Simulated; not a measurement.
# Band gap of MoSeO (2H monolayer (Janus)) from density functionals to GW, part 2 of 2

Aim: the gap of MoSeO (2H monolayer (Janus)) at several levels of theory on one structure, with the time that each takes.

Density functionals, hybrids and G0W0, plane waves, PAW. Known limits of the many-body steps: not at the basis limit; coarse mesh for a sheet; no spin-orbit coupling.

So far. Step 5 (HSE06 on the 6×6×1 mesh): The gap stands +0.58 eV against LDA. Step 6 (PBE0 on the 6×6×1 mesh): The gap stands +1.27 eV against LDA.

In doubt: masses and optical values from hybrid runs of this build are listed as unsure (step 8), which bears on the screening that GW takes from such a start.

## (7) G0W0@LDA, 6×6×1 mesh, 439 empty bands, screening to 90 eV, PAW set soft_1 files

G0W0 replaces the xc potential by the self-energy, built once from these orbitals. Only a window of levels is corrected, while the sums run over the empty bands that the input names. This step takes PAW set soft_1 files.

This step: G0W0 on LDA, plane waves, PAW; PAW set soft_1.

The input, input.yaml:

```yaml
crystal:
  lattice:
    - [3.0092173086, 0.0, 0.0]
    - [-1.5046086543, 2.6060586348, 0.0]
    - [0.0, 0.0, 28.9]
  atoms:
    - { symbol: Mo, position: [0.3333333333, 0.6666666667, 0.5115069025] }
    - { symbol: O, position: [0.6666666667, 0.3333333333, 0.5492521945] }
    - { symbol: Se, position: [0.6666666667, 0.3333333333, 0.4507478055] }
  periodic: [true, true, false]
kpoints:
  mp_grid: { grid: [6, 6, 1] }
hamiltonian:
  xc: lda
  pseudopotentials: { kind: paw, paw: { folder: soft_1 }, xc_functional: pbe }
scf:
  occupations: { method: fixed }
  convergence: { dr2_threshold: 1.0e-10 }
gw:
  n_empty_bands: 439
  ecut_chi: 90.0
  qp_bands: [v2, c2]
  qp_kpoints: band_edges
  screening: { model: contour_deformation }
```

Run with:

```console
> dft run input.yaml --threads 4 --pin off --max-ram 17510MiB --backend cpu --events-out ev --progress --plain --runs-dir out
```

Numbers of over 12 decimals in the logs are rounded to 6 here.

What it wrote:

```text
[...]
Crystal: 3 atoms, lattice volume = 226.639 Å³
Basis set: ecut = 420 eV, 4309 PW (Γ)
Bands: 22, of which v1, the nominal top of the filled ones, is band 18 counted from 1 (17 counted from 0)
Symmetry: 6 space group operations
[...]
k-points: 7 of 36 (time reversal used)
[...]
1    20     -3.2937   -16.4338    -4.0412   -21.4029  0.7047    -2.3338    -2.3658  root
[...]
6    17     -8.5987   -22.4183     3.3058   -18.9879  0.6889    -8.7237    -8.7233  root
     6    18     -6.7433   -19.8382     0.7140   -19.2830  0.7180    -6.5850    -6.5844  root
     6    19     -4.6231   -16.1670    -3.9884   -21.0827  0.7107    -3.6677    -3.6957  root
     6    20     -3.1792   -14.6817    -4.3337   -19.9252  0.7095    -2.2414    -2.2694  root
[key lines of the parts left out:]
SCF converged after 15 iterations
Free energy (F): -10782.376968 eV
Fermi energy:    -5.502906 eV
```

Run time: 4.1 min. Hardware: 4 threads of Arm Neoverse V1, shared host; peak memory 3.6 GiB.

Numbers from this step:

- bands summed: 457
- plane waves in the screening matrix: 447
- G0W0 gap on the mesh: 1.655 eV
- k of the valence top: 0, 0, 0
- k of the conduction bottom: 0.3333, 0.3333, 0
- starting gap on the mesh: 0.8798 eV
- least direct G0W0 gap on the computed points: 2.865 eV

The gap on the mesh goes from 0.88 eV to 1.65 eV, a correction of +0.77 eV. Between the two edge states, bare exchange in place of the xc potential would open the gap by 6.01 eV, and correlation takes back 5.23 eV.

## (8) G0W0@HSE06, 6×6×1 mesh, 204 empty bands, screening to 54 eV, PAW set soft_1 files

The same correction from a different start measures what one shot leaves open. Bands and cutoff are not those of the step before, so part of the change comes from them.

This step: G0W0 on HSE06, plane waves, PAW; PAW set soft_1.

input.yaml, the sections that differ from step 7:

```yaml
hamiltonian:
  xc: hse06
  pseudopotentials: { kind: paw, paw: { folder: soft_1 } }
scf:
  occupations: { method: fixed }
gw:
  n_empty_bands: 204
  ecut_chi: 54.0
  qp_bands: [v2, c2]
  qp_kpoints: band_edges
  screening: { model: contour_deformation }
# crystal, kpoints: as in step 7
```

What it wrote:

```text
[...]
Crystal: 3 atoms, lattice volume = 226.639 Å³
Basis set: ecut = 420 eV, 4309 PW (Γ)
Bands: 22, of which v1, the nominal top of the filled ones, is band 18 counted from 1 (17 counted from 0)
Symmetry: 6 space group operations
[...]
k-points: 7 of 36 (time reversal used)
[...]
1    19     -3.3823   -14.0512    -3.4441   -18.2335  0.7626    -2.6319    -2.6441  root
     1    20     -2.7726   -15.9826    -3.5228   -20.3268  0.7460    -1.9338    -1.9513  root
[...]
6    17     -9.2970   -22.0509     3.1699   -19.3001  0.7300    -8.8832    -8.8779  root
     6    18     -7.0033   -19.7807     0.9423   -19.2176  0.7546    -6.6263    -6.6242  root
     6    19     -4.2773   -16.0863    -3.4404   -20.3675  0.7496    -3.4220    -3.4365  root
     6    20     -2.6262   -14.1163    -3.8311   -18.6700  0.7515    -1.8891    -1.9037  root
[key lines of the parts left out:]
Free energy (F): -10996.459450 eV
Fermi energy:    -5.733818 eV
```

Run time: 3.1 min. Hardware: 4 threads; peak memory 2.8 GiB; 11 min of CPU time.

This step gave:

```yaml
bands_summed: 222
plane_waves_in_the_screening_matrix: 197
g0w0_gap_on_the_mesh: 1.867 eV
k_of_the_valence_top: 0, 0, 0
k_of_the_conduction_bottom: 0.3333, 0.3333, 0
starting_gap_on_the_mesh: 1.457 eV
least_direct_g0w0_gap_on_the_computed_points: 3.188 eV
```

Against the run with 6×6×1 mesh, 439 empty bands, screening to 90 eV, PAW set soft_1 files on LDA, the gap moves by +0.21 eV, while the start moved by +0.58 eV.

## (9) Gap and cost by level

Times are wall times on 4 threads of Arm Neoverse V1, shared host, good to a factor of about two. G0W0 rows are gaps on the mesh, lowered by the amount that the mesh misses the start's edges, a rough step that assumes the same correction there, and left as they are where G0W0 moved an edge. Each GW time includes its own self-consistent start, and the row with a band path holds that path's cost.

```
     level   mesh  empty bands, cutoff  gap (eV)  least direct gap (eV)     time
       LDA  9×9×1                    -      0.88                   2.12    5.1 s
   LDA+SOC  9×9×1                    -      0.86                   2.03     31 s
    r2SCAN  9×9×1                    -      1.00                   2.24    7.9 s
     HSE06  6×6×1                    -      1.46                   2.73     55 s
      PBE0  6×6×1                    -      2.14                   3.43     52 s
  G0W0@LDA  6×6×1           439, 90 eV      1.65                      -  4.1 min
G0W0@HSE06  6×6×1           204, 54 eV      1.87                      -  3.1 min
```

## (10) Results

```json
{
 "LDA": "0.88 eV",
 "LDA+SOC": "0.86 eV",
 "r2SCAN": "1.00 eV",
 "HSE06": "1.46 eV",
 "PBE0": "2.14 eV",
 "G0W0@LDA": "1.65 eV (457 bands)",
 "G0W0@HSE06": "1.87 eV (222 bands)",
 "how G0W0 is read": "gap on the mesh, lowered by the amount that the mesh misses the start's edges, a rough step that assumes the same correction there",
 "known limits": "not at the basis limit; coarse mesh for a sheet; no spin-orbit coupling"
}
```

The lowest rung within 0.25 eV of G0W0@LDA is HSE06 (1.46 eV). Of the functionals, HSE06 lies nearest G0W0@LDA (−0.20 eV), at 0.22 times its time. The G0W0 values span 0.21 eV over their starting points, which themselves span 0.58 eV; the highest and lowest are at different counts of bands, so the spread is not like for like. PBE0 lies 0.69 eV above HSE06, from the long-range exchange that HSE06 screens away. Spin-orbit coupling changes the LDA gap by −0.01 eV; only rows marked SOC hold it. The G0W0 rows differ in bands and cutoff, so their differences hold a basis part of either sign. Bands and cutoff are finite, so the gap is not at the basis limit. The miss can reach some tenths of an eV and take either sign; the mesh is an error of its own. The mesh in the plane is coarse for a sheet; gap and any exciton binding can still move on denser ones.

[Paths, hosts, dates, memory and timing lines, banners, echoed tables and standing remarks are left out of the program output.]

[Logs are printed without paths, hosts, clocks, repeated set-up lines and the standing remarks that a program may print on its own settings, such as how far it seeks lower states.]

[Runs of the session that timed out or met a known fault of the program may be left out.]

[Cells called generated may have been cut or substituted from an entry of the Crystallography Open Database or the Materials Project.]

[Hosts, paths, dates, database ids (printed as entryN), source tags and the programs' standing remarks are cut or masked in the printed files.]
